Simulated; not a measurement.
# Metal on semiconductor: Si/CdCl2/Be, part 3 of 5

Is Si/CdCl2/Be a contact for electrons or for holes? The semiconductor is Si diamond(111), undoped, with its far face capped by hydrogen, and the metal is Be hcp(0001) sqrt3 x sqrt3, with CdCl2 1T layers between them (two layers in the relaxed core). After relaxation the nearest pair at the metal is Be–Cl at 3.29 Å, along the normal, too long for a bond. The common net has a side of 3.86 Å, which strains the semiconductor by -0.2 %, the layer between by +0.0 % and the metal by -1.4 %, against typed lattice constants near PBE's. The first steps treat the bulk crystals alone.

PBE+D3(BJ) DFT, plane waves, PAW files (the session's first sound run).

So far. Step 4 (Relaxing the interfaces): The largest force component on a free atom ends at 0.016 eV/Å. At one or more of this run's solves the program warned of density in the dipole ramp over its bound, where dipole, forces and levels can be off.

### Step 5. The contact's transmission, atomic planes in the barrier 3, gap between the electrodes 9.55 Å

This step: PBE DFT, plane waves, PAW files; ballistic transmission by layer matching between semi-infinite leads.

System of this step: Si/CdCl2/Be. The cell holds 52 atoms: 12 Si, 2 Cl, 1 Cd, 36 Be and 1 H. Its edges and angles: a = 3.860 Å, b = 3.860 Å, c = 60.617 Å, α = 90.0°, β = 90.0°, γ = 120.0°. Regions: left electrode, 12 atoms (12 Si); barrier, 3 atoms (2 Cl and 1 Cd); right electrode, 36 atoms (36 Be). Vacuum lies along c.

The semiconductor is one lead and the metal the other. The lead's open channels mark its band edges against the Fermi level.

The input, input.yaml:

```yaml
crystal:
  lattice:
    - [3.86, 0.0, 0.0]
    - [-1.93, 3.3428580586, 0.0]
    - [0.0, 0.0, 60.6172636192]
  atoms:
    - { symbol: Si, position: [0.0, 0.0, 0.1402240796] }
    - { symbol: Si, position: [0.33333333, 0.66666667, 0.1529572555] }
    - { symbol: Si, position: [0.33333333, 0.66666667, 0.1917094827] }
    - { symbol: Si, position: [0.66666667, 0.33333333, 0.2044426586] }
    - { symbol: Si, position: [0.66666667, 0.33333333, 0.2431948858] }
    - { symbol: Si, position: [0.0, 0.0, 0.2559280617] }
    - { symbol: Si, position: [0.0, 0.0, 0.2946802889] }
    - { symbol: Si, position: [0.33333333, 0.66666667, 0.3074134648] }
    - { symbol: Si, position: [0.33333333, 0.66666667, 0.346165692] }
    - { symbol: Si, position: [0.66666667, 0.33333333, 0.3588988679] }
    - { symbol: Si, position: [0.66666667, 0.33333333, 0.3979400538] }
    - { symbol: Si, position: [0.0, 0.0, 0.4082151814] }
    - { symbol: Cl, position: [0.0, 0.0, 0.4634563855] }
    - { symbol: Cd, position: [0.66666667, 0.33333333, 0.4875876785] }
    - { symbol: Cl, position: [0.33333333, 0.66666667, 0.5111333215] }
    - { symbol: Be, position: [0.33333333, 0.66666667, 0.5654506505] }
    - { symbol: Be, position: [0.66666667, 0.33333333, 0.565957152] }
    - { symbol: Be, position: [0.0, 0.0, 0.5659357075] }
    - { symbol: Be, position: [0.6674646, 0.0007337, 0.5956502585] }
    - { symbol: Be, position: [0.9992663, 0.6667309, 0.5956502585] }
    - { symbol: Be, position: [0.3332691, 0.3325354, 0.5956502585] }
    - { symbol: Be, position: [0.33333333, 0.66666667, 0.6249120205] }
    - { symbol: Be, position: [0.66666667, 0.33333333, 0.6249120205] }
    - { symbol: Be, position: [0.0, 0.0, 0.6249120205] }
    - { symbol: Be, position: [0.66666667, 0.0, 0.6537575012] }
    - { symbol: Be, position: [0.0, 0.66666667, 0.6537575012] }
    - { symbol: Be, position: [0.33333333, 0.33333333, 0.6537575012] }
    - { symbol: Be, position: [0.33333333, 0.66666667, 0.6826029818] }
    - { symbol: Be, position: [0.66666667, 0.33333333, 0.6826029818] }
    - { symbol: Be, position: [0.0, 0.0, 0.6826029818] }
    - { symbol: Be, position: [0.66666667, 0.0, 0.7114484624] }
    - { symbol: Be, position: [0.0, 0.66666667, 0.7114484624] }
    - { symbol: Be, position: [0.33333333, 0.33333333, 0.7114484624] }
    - { symbol: Be, position: [0.33333333, 0.66666667, 0.740293943] }
    - { symbol: Be, position: [0.66666667, 0.33333333, 0.740293943] }
    - { symbol: Be, position: [0.0, 0.0, 0.740293943] }
    - { symbol: Be, position: [0.66666667, 0.0, 0.7691394237] }
    - { symbol: Be, position: [0.0, 0.66666667, 0.7691394237] }
    - { symbol: Be, position: [0.33333333, 0.33333333, 0.7691394237] }
    - { symbol: Be, position: [0.33333333, 0.66666667, 0.7979849043] }
    - { symbol: Be, position: [0.66666667, 0.33333333, 0.7979849043] }
    - { symbol: Be, position: [0.0, 0.0, 0.7979849043] }
    - { symbol: Be, position: [0.66666667, 0.0, 0.8268303849] }
    - { symbol: Be, position: [0.0, 0.66666667, 0.8268303849] }
    - { symbol: Be, position: [0.33333333, 0.33333333, 0.8268303849] }
    - { symbol: Be, position: [0.33333333, 0.66666667, 0.8556758656] }
    - { symbol: Be, position: [0.66666667, 0.33333333, 0.8556758656] }
    - { symbol: Be, position: [0.0, 0.0, 0.8556758656] }
    - { symbol: Be, position: [0.66666667, 0.0, 0.8845213462] }
    - { symbol: Be, position: [0.0, 0.66666667, 0.8845213462] }
    - { symbol: Be, position: [0.33333333, 0.33333333, 0.8845213462] }
    - { symbol: H, position: [0.0, 0.0, 0.1154786538] }
kpoints:
  mp_grid: { grid: [8, 8, 1] }
scf:
  occupations: { method: fermi_dirac, width: 0.1 }
  max_iter: 150
hamiltonian:
  xc: pbe
efield:
  axis: 3
  dipole_correction: true
output:
  transmission:
    kmesh: [12, 12]
    e_range: [-2.5, 2.5]
    de: 0.05
    leads: [[4, 6], [33, 39]]
  dos: { projected: true, e_range: [-6, 5], de: 0.05 }
  write_potential: true
  write_density: true
  volumetric_format: npy
  elf: true
```

The run is started by

```bash
dft run input.yaml --threads 4 --pin off --max-ram 16384MiB --backend cpu --events-out ev --progress --plain --runs-dir out
```

Numbers of over 12 decimals in the logs are rounded to 6 here.

The program printed:

```text
[...]
Crystal: 52 atoms, lattice volume = 782.171 Å³
Basis set: ecut = 420 eV, 15407 PW (Γ)
Bands: 130, of which v1, the nominal top of the filled ones, is band 78 counted from 1 (77 counted from 0)
Symmetry: 3 space group operations
[...]
k-points: 12 of 64 (time reversal used)
[...]
SCF iter   1: F=—  HF=-21397.667648 eV  |F-HF|=—  |Δ(HF+E_count)|=         —  Δρ=4.64e-3  dr2=3.28e1  ethr=1.77e-3  p=-0.089 e·Å  D=-2.05e-2 V/Å  ΔV_dip=1.24 eV  dr2_dipole=2.22e1  V_vac-E_F(+/−)=5.31/4.11 eV  ⟨swp⟩=12.2  Hψ=12319  notcnv=0  defer=178
[...]
SCF iter  15: F=-21397.444802 eV  HF=-21397.444802 eV  |F-HF|=1.83e-8  |Δ(HF+E_count)|=   2.91e-8  Δρ=5.80e-7  dr2=1.33e-8  ethr=6.45e-11  p=-0.074 e·Å  D=-1.70e-2 V/Å  ΔV_dip=1.03 eV  dr2_dipole=9.29e-9  V_vac-E_F(+/−)=5.37/4.34 eV  ⟨swp⟩=19.9  Hψ=8496  notcnv=0
[...]
SCF 1 converged in 15 iterations: F = -21397.444802 eV  dr2 = 1.33e-8
[...]
transmission: 125 of 1248 steps passed
transmission: 253 of 1248 steps passed
[...]
transmission: 1248 of 1248 steps passed
WARN: The output density's exchange-correlation potential varies sharply where the density is thin. Do not read a vacuum level from v_tot or v_xc, or from such a field of the output density. On a cell that repeats whose density bears no net charge and no dipole along the vacuum's axis use v_es (v_loc + v_h of the components); under efield.dipole_correction with no amplitude use v_es + v_field, which holds any externa [...]
SCF converged after 15 iterations
Free energy (F): -21397.444802 eV
[...]
Internal energy: -21397.227322 eV  (E = F + TS)
E sigma→0 (E₀):  -21397.336062 eV
Entropy (-TS):   -0.217480 eV (-4.182 meV/atom)
Fermi energy:    4.400020 eV
Dipole field:    D = -0.017110 V/Å  (p = -0.073960 e·Å, saw-weighted, corrected)
Work function:   Φ+ = 5.3704 eV (in doubt: plateau slope 6.9e-2 eV/Å)   Φ− = 4.3408 eV
[...]
--- Band table (eV; the first three rows and the last of 12) ---
  k-point 0: bands = [... 74 lower, 3.7737, 3.7737, 3.8258, 3.8258, 3.9722, 3.9835, 3.9835, 4.0382, ... 48 higher]
  k-point 1: bands = [... 74 lower, 4.0536, 4.1958, 4.4002, 4.6241, 4.7392, 4.7815, 4.8897, 4.9658, ... 48 higher]
  k-point 2: bands = [... 74 lower, 3.3165, 3.8172, 4.5218, 4.7253, 5.2551, 5.3944, 5.6295, 5.8985, ... 48 higher]
  k-point 11: bands = [... 74 lower, 4.0049, 4.2006, 4.4336, 4.4863, 4.8672, 4.9118, 5.7358, 5.7754, ... 48 higher]
--- Transmission ---
  basis      : 121 plane waves across, 48 finite elements along
  points     : 26, standing for a mesh of 12 x 12
  energies   : 101 from -2.500000 to 2.500000 eV about the Fermi level, 0.050000 eV apart; the leads are filled to 0.000000 eV, and channels, transmission and decay are at 0.000000 eV
  crystal 0  : Si2, at the sites [4, 6], period 3.1209 Å, over 15.60 Å; its Hamiltonian steps by up to 2.6 meV
    offset         : up to 0.0000 Å between an atom of the period and one for which it stands
    channels       : 0.000000e0 a spin
    conductance    : none, the energies end too early or step too widely for 300 K: set another output.transmission.e_range or a lower de, or, where they end at an eighth of basis.ecutwfc, a higher one
    slowest decay  : 0.0791 /Å at (0.0000, 0.0000)
  crystal 1  : Be6, at the sites [33, 39], period 3.4971 Å, over 17.49 Å; its Hamiltonian steps by up to 92.6 meV: too much for a lead, lay more layers or, if its atoms are ordered, name the step of that order
[...]
channels       : 5.138889e-1 a spin
[...]
slowest decay  : 0.0424 /Å at (0.3333, 0.2500)
  junction   : crystal 0 to crystal 1, 16.30 to 42.91 Å
    transmission   : 0.000000e0 a spin
[...]
```

Elapsed: 5 min, on 4 threads of Arm Neoverse V2, shared host; peak memory 2.9 GiB.

Reading the cycles: dr2 is the Hartree energy of the density residual (eV), the measure of convergence; HF is the Harris–Foulkes estimate of the energy, which meets the free energy F at convergence.

Numbers from this step:

```
free energy                                         : -21397.4448 eV
Fermi energy                                        : 4.400 eV
level to which the leads are filled                 : 0 eV from the Fermi level
transmission at the Fermi level (a spin, zone mean) : 0
channels of the lower lead                          : 0
channels of the upper lead                          : 0.5139
potential step in the lower lead                    : 2.6 meV
potential step in the upper lead                    : 92.6 meV
```

One spin. The transmission, zone mean by energy, zero at the Fermi level:

| energy (eV) | transmission, zone mean |
| --- | --- |
| -2.50 | 0.00107 |
| -2.35 | 8.7e-4 |
| -2.15 | 4.4e-4 |
| -2.00 | 4.3e-4 |
| -1.90 | 0.0150 |
| -1.80 | 2.3e-4 |
| -1.65 | 4.2e-4 |
| -1.45 | 1.9e-4 |
| -1.30 | 1.3e-4 |
| -1.10 | 6.6e-5 |
| -0.95 | 3.0e-5 |
| -0.80 | 2.0e-5 |
| -0.60 | 1.5e-6 |
| -0.45 | 2.0e-6 |
| -0.25 | 0 |
| -0.10 | 0 |
| 0.00 | 0 |
| 0.10 | 0 |
| 0.25 | 0 |
| 0.45 | 3.5e-5 |
| 0.60 | 6.7e-5 |
| 0.80 | 2.5e-4 |
| 0.95 | 1.5e-4 |
| 1.10 | 1.3e-4 |
| 1.30 | 3.9e-4 |
| 1.45 | 0.00303 |
| 1.55 | 0.137 |
| 1.65 | 0.0481 |
| 1.75 | 0.126 |
| 1.80 | 0.0624 |
| 1.90 | 0.100 |
| 2.00 | 0.0255 |
| 2.15 | 0.0134 |
| 2.35 | 0.00827 |
| 2.50 | 0.00588 |

One spin. Open channels, zone mean against energy, zero at the Fermi level:

| energy (eV) | lower lead | upper lead |
| --- | --- | --- |
| -2.400 | 1.76 | 2.10 |
| -2.200 | 1.59 | 2.06 |
| -2.000 | 1.63 | 1.81 |
| -1.800 | 1.30 | 1.81 |
| -1.600 | 1.30 | 1.68 |
| -1.400 | 0.938 | 1.47 |
| -1.200 | 0.604 | 1.26 |
| -1.000 | 0.562 | 1.10 |
| -0.800 | 0.312 | 1.01 |
| -0.600 | 0.146 | 0.972 |
| -0.400 | 0.0625 | 0.889 |
| -0.200 | 0 | 0.514 |
| 0.000 | 0 | 0.514 |
| 0.200 | 0 | 0.431 |
| 0.400 | 0.104 | 0.347 |
| 0.600 | 0.292 | 0.347 |
| 0.800 | 0.458 | 0.431 |
| 1.000 | 0.75 | 0.722 |
| 1.200 | 0.840 | 0.847 |
| 1.400 | 1.24 | 1.10 |
| 1.600 | 1.40 | 2.23 |
| 1.800 | 1.99 | 2.85 |
| 2.000 | 2.15 | 3.69 |
| 2.200 | 2.36 | 3.65 |
| 2.400 | 2.03 | 3.56 |

Projected DOS an atom over height of the atomic layer and energy from the Fermi level. Layers: H Si Si Si Si Si Si Si Si Si Si Si Si Cl Cd Cl Be3 Be3 Be3 Be3 Be3 Be3 Be3 Be3 Be3 Be3 Be3 Be3; projections on atoms miss part of the total, and the computed bands can run out at the top of the range; a column is the mean of 2 neighbouring layers, the last of those left over.

Values in states/eV, 22 rows by 14 columns, each cell a mean:
```
0.31 0.41 0.39 0.43 0.40 0.43 0.22 0.02 0.09 0.04 0.03 0.03 0.03 0.10
0.26 0.39 0.36 0.36 0.40 0.42 0.19 0.02 0.09 0.02 0.03 0.03 0.02 0.08
0.42 0.54 0.52 0.53 0.58 0.55 0.27 0.01 0.08 0.05 0.04 0.04 0.05 0.07
0.47 0.85 0.74 0.73 0.74 0.73 0.28 0.01 0.09 0.09 0.05 0.05 0.09 0.08
0.30 0.46 0.42 0.46 0.45 0.41 0.22 0.01 0.08 0.11 0.07 0.07 0.10 0.08
0.36 0.67 0.67 0.62 0.62 0.66 0.29 0.08 0.06 0.17 0.23 0.23 0.17 0.06
0.26 0.51 0.56 0.53 0.49 0.45 0.39 0.93 0.02 0.06 0.13 0.13 0.06 0.02
0.11 0.27 0.34 0.34 0.26 0.22 0.20 0.41 0.02 0.01 0.02 0.02 0.01 0.02
0.03 0.07 0.10 0.11 0.09 0.08 0.08 0.06 0.02 0.01 0.01 0.01 0.01 0.02
0.01 0.03 0.05 0.07 0.10 0.16 0.47 0.04 0.04 0.02 0.01 0.01 0.02 0.04
0.01 0.02 0.02 0.04 0.13 0.16 0.69 0.02 0.08 0.04 0.02 0.02 0.03 0.07
0.05 0.09 0.10 0.10 0.10 0.07 0.06 0.01 0.08 0.04 0.01 0.01 0.04 0.08
0.15 0.29 0.35 0.35 0.30 0.20 0.11 0.01 0.13 0.06 0.04 0.04 0.06 0.12
0.26 0.57 0.58 0.57 0.57 0.45 0.23 0.02 0.14 0.06 0.06 0.06 0.06 0.14
0.32 0.74 0.66 0.63 0.70 0.64 0.29 0.02 0.12 0.07 0.07 0.07 0.07 0.13
0.38 0.84 0.67 0.76 0.70 0.87 0.37 0.06 0.14 0.11 0.08 0.08 0.11 0.14
0.39 0.67 0.68 0.56 0.60 0.67 0.62 0.50 0.13 0.09 0.11 0.11 0.09 0.13
0.41 0.52 0.59 0.65 0.65 0.62 1.47 1.58 0.16 0.11 0.11 0.11 0.11 0.15
0.63 0.53 0.47 0.51 0.48 0.39 0.97 0.80 0.17 0.14 0.13 0.13 0.13 0.16
0.14 0.17 0.18 0.15 0.15 0.13 1.27 1.11 0.18 0.17 0.17 0.16 0.17 0.17
0.11 0.12 0.18 0.15 0.14 0.19 0.73 0.62 0.16 0.19 0.18 0.19 0.19 0.16
0.09 0.13 0.18 0.17 0.16 0.19 0.49 0.43 0.16 0.17 0.19 0.19 0.17 0.15
```
Columns: height of the atomic layer (Å) from 7.75 to 52.7 (not evenly spaced); rows upwards: energy from the Fermi level (eV) from -6 to 5.

Valence density in the ca plane at fractional y = 0.000, with atoms of Si and Cl and Be and H within 0.2 Å of it. It is the smooth field of the valence electrons, not physical close to the nuclei.

Ten steps, logarithmic in the rise over the least value, from '0' (0.0 e/Å³) to '9' (1.7 e/Å³), each cell a mean:
```
22221224565566534699999742111000023454556666
33332234567666433579997643222210023456666666
45544334566664321356766544444321123456666545
66665444556543210123444555555542123456666545
67765444555543100011234566666643123456666555
67765444555543100012334566666542123456655555
56654434566654211235555444555432123456555555
44443334567765422467887543333221123456655565
23322234566666533589998642211100023455556666
12211124564356544699699742110000023443456666
```
Columns run along c (16.0 Å, from fractional 0.34 to 0.61 of the cell), rows up along a (3.9 Å). Atoms in or near the plane, at fractional coordinates: Si at (0.41, 0.00), Cl at (0.46, 0.00), Be at (0.57, 0.00), Be at (0.60, 0.67).

ELF in the ca plane at fractional y = 0.000, with atoms of Si and Cl and Be and H within 0.2 Å of it. It is the smooth field of the valence electrons, not physical close to the nuclei.

Ten even steps from '0' (0.00 × 1e-1) to '9' (9.99 × 1e-1), each cell a mean:
```
00000000000002699999994234520000000000135432
00000000000000379999974577631001222100146765
00000000000000025676445788631124565311247887
00000000000000000011114677532346888632346776
00000000000000000000012455433457999743334554
00000000000000000000013566533357998643345664
00000000000000001333225788632235777522246886
00000000000000158998755788631012343210147886
00000000000001589999984356530000110000136643
00000000000002699999994323420000000000134333
```
Columns run along c (16.0 Å, from fractional 0.00 to 0.26 of the cell), rows up along a (3.9 Å). Atoms in or near the plane, at fractional coordinates: Si at (0.14, 0.00), Si at (0.26, 0.00), H at (0.12, 0.00).

Electrostatic potential energy in the ca plane at fractional y = 0.000, with atoms of Si and Cl and Be and H within 0.2 Å of it. With pseudopotentials it is smooth inside the atoms' cores, unlike the true potential.

Ten even steps from '0' (-40 eV) to '9' (9 eV), each cell a mean:
```
27999999999999861002799983001699999999999862
68999999999999985236899997335899999999999987
89999999999999988788999999888988999999999999
88999988888999988899999999999888889999999999
88899988888999888899999999999887888899999998
88899988888999988899999999999888888999999999
88999998889999988889999999999888899999999999
78999999999999987667899998767899999999999998
37999999999999973003799984003799999999999974
16899999999999860001699972000699999999999850
```
Columns run along c (16.0 Å, from fractional 0.30 to 0.57 of the cell; values clipped at the 3rd and 97th percentile), rows up along a (3.9 Å). Atoms in or near the plane, at fractional coordinates: Si at (0.41, 0.00), Cl at (0.46, 0.00), Be at (0.57, 0.00).

The semiconductor's channels close between -0.30 and +0.30 eV. In the worse lead the potential repeats within 93 meV, which the program flags as too much for a lead, so the metal lead, which has this step, is on the short side. At one or more of this run's solves the program warned of density in the dipole ramp over its bound, where dipole, forces and levels can be off.

(Continued in part 4 of 5.)

[Logs are printed without paths, hosts, clocks, repeated set-up lines and the standing remarks that a program may print on its own settings, such as how far it seeks lower states.]

[Hosts, paths, dates, database ids (printed as entryN), source tags and the programs' standing remarks are cut or masked in the printed files.]
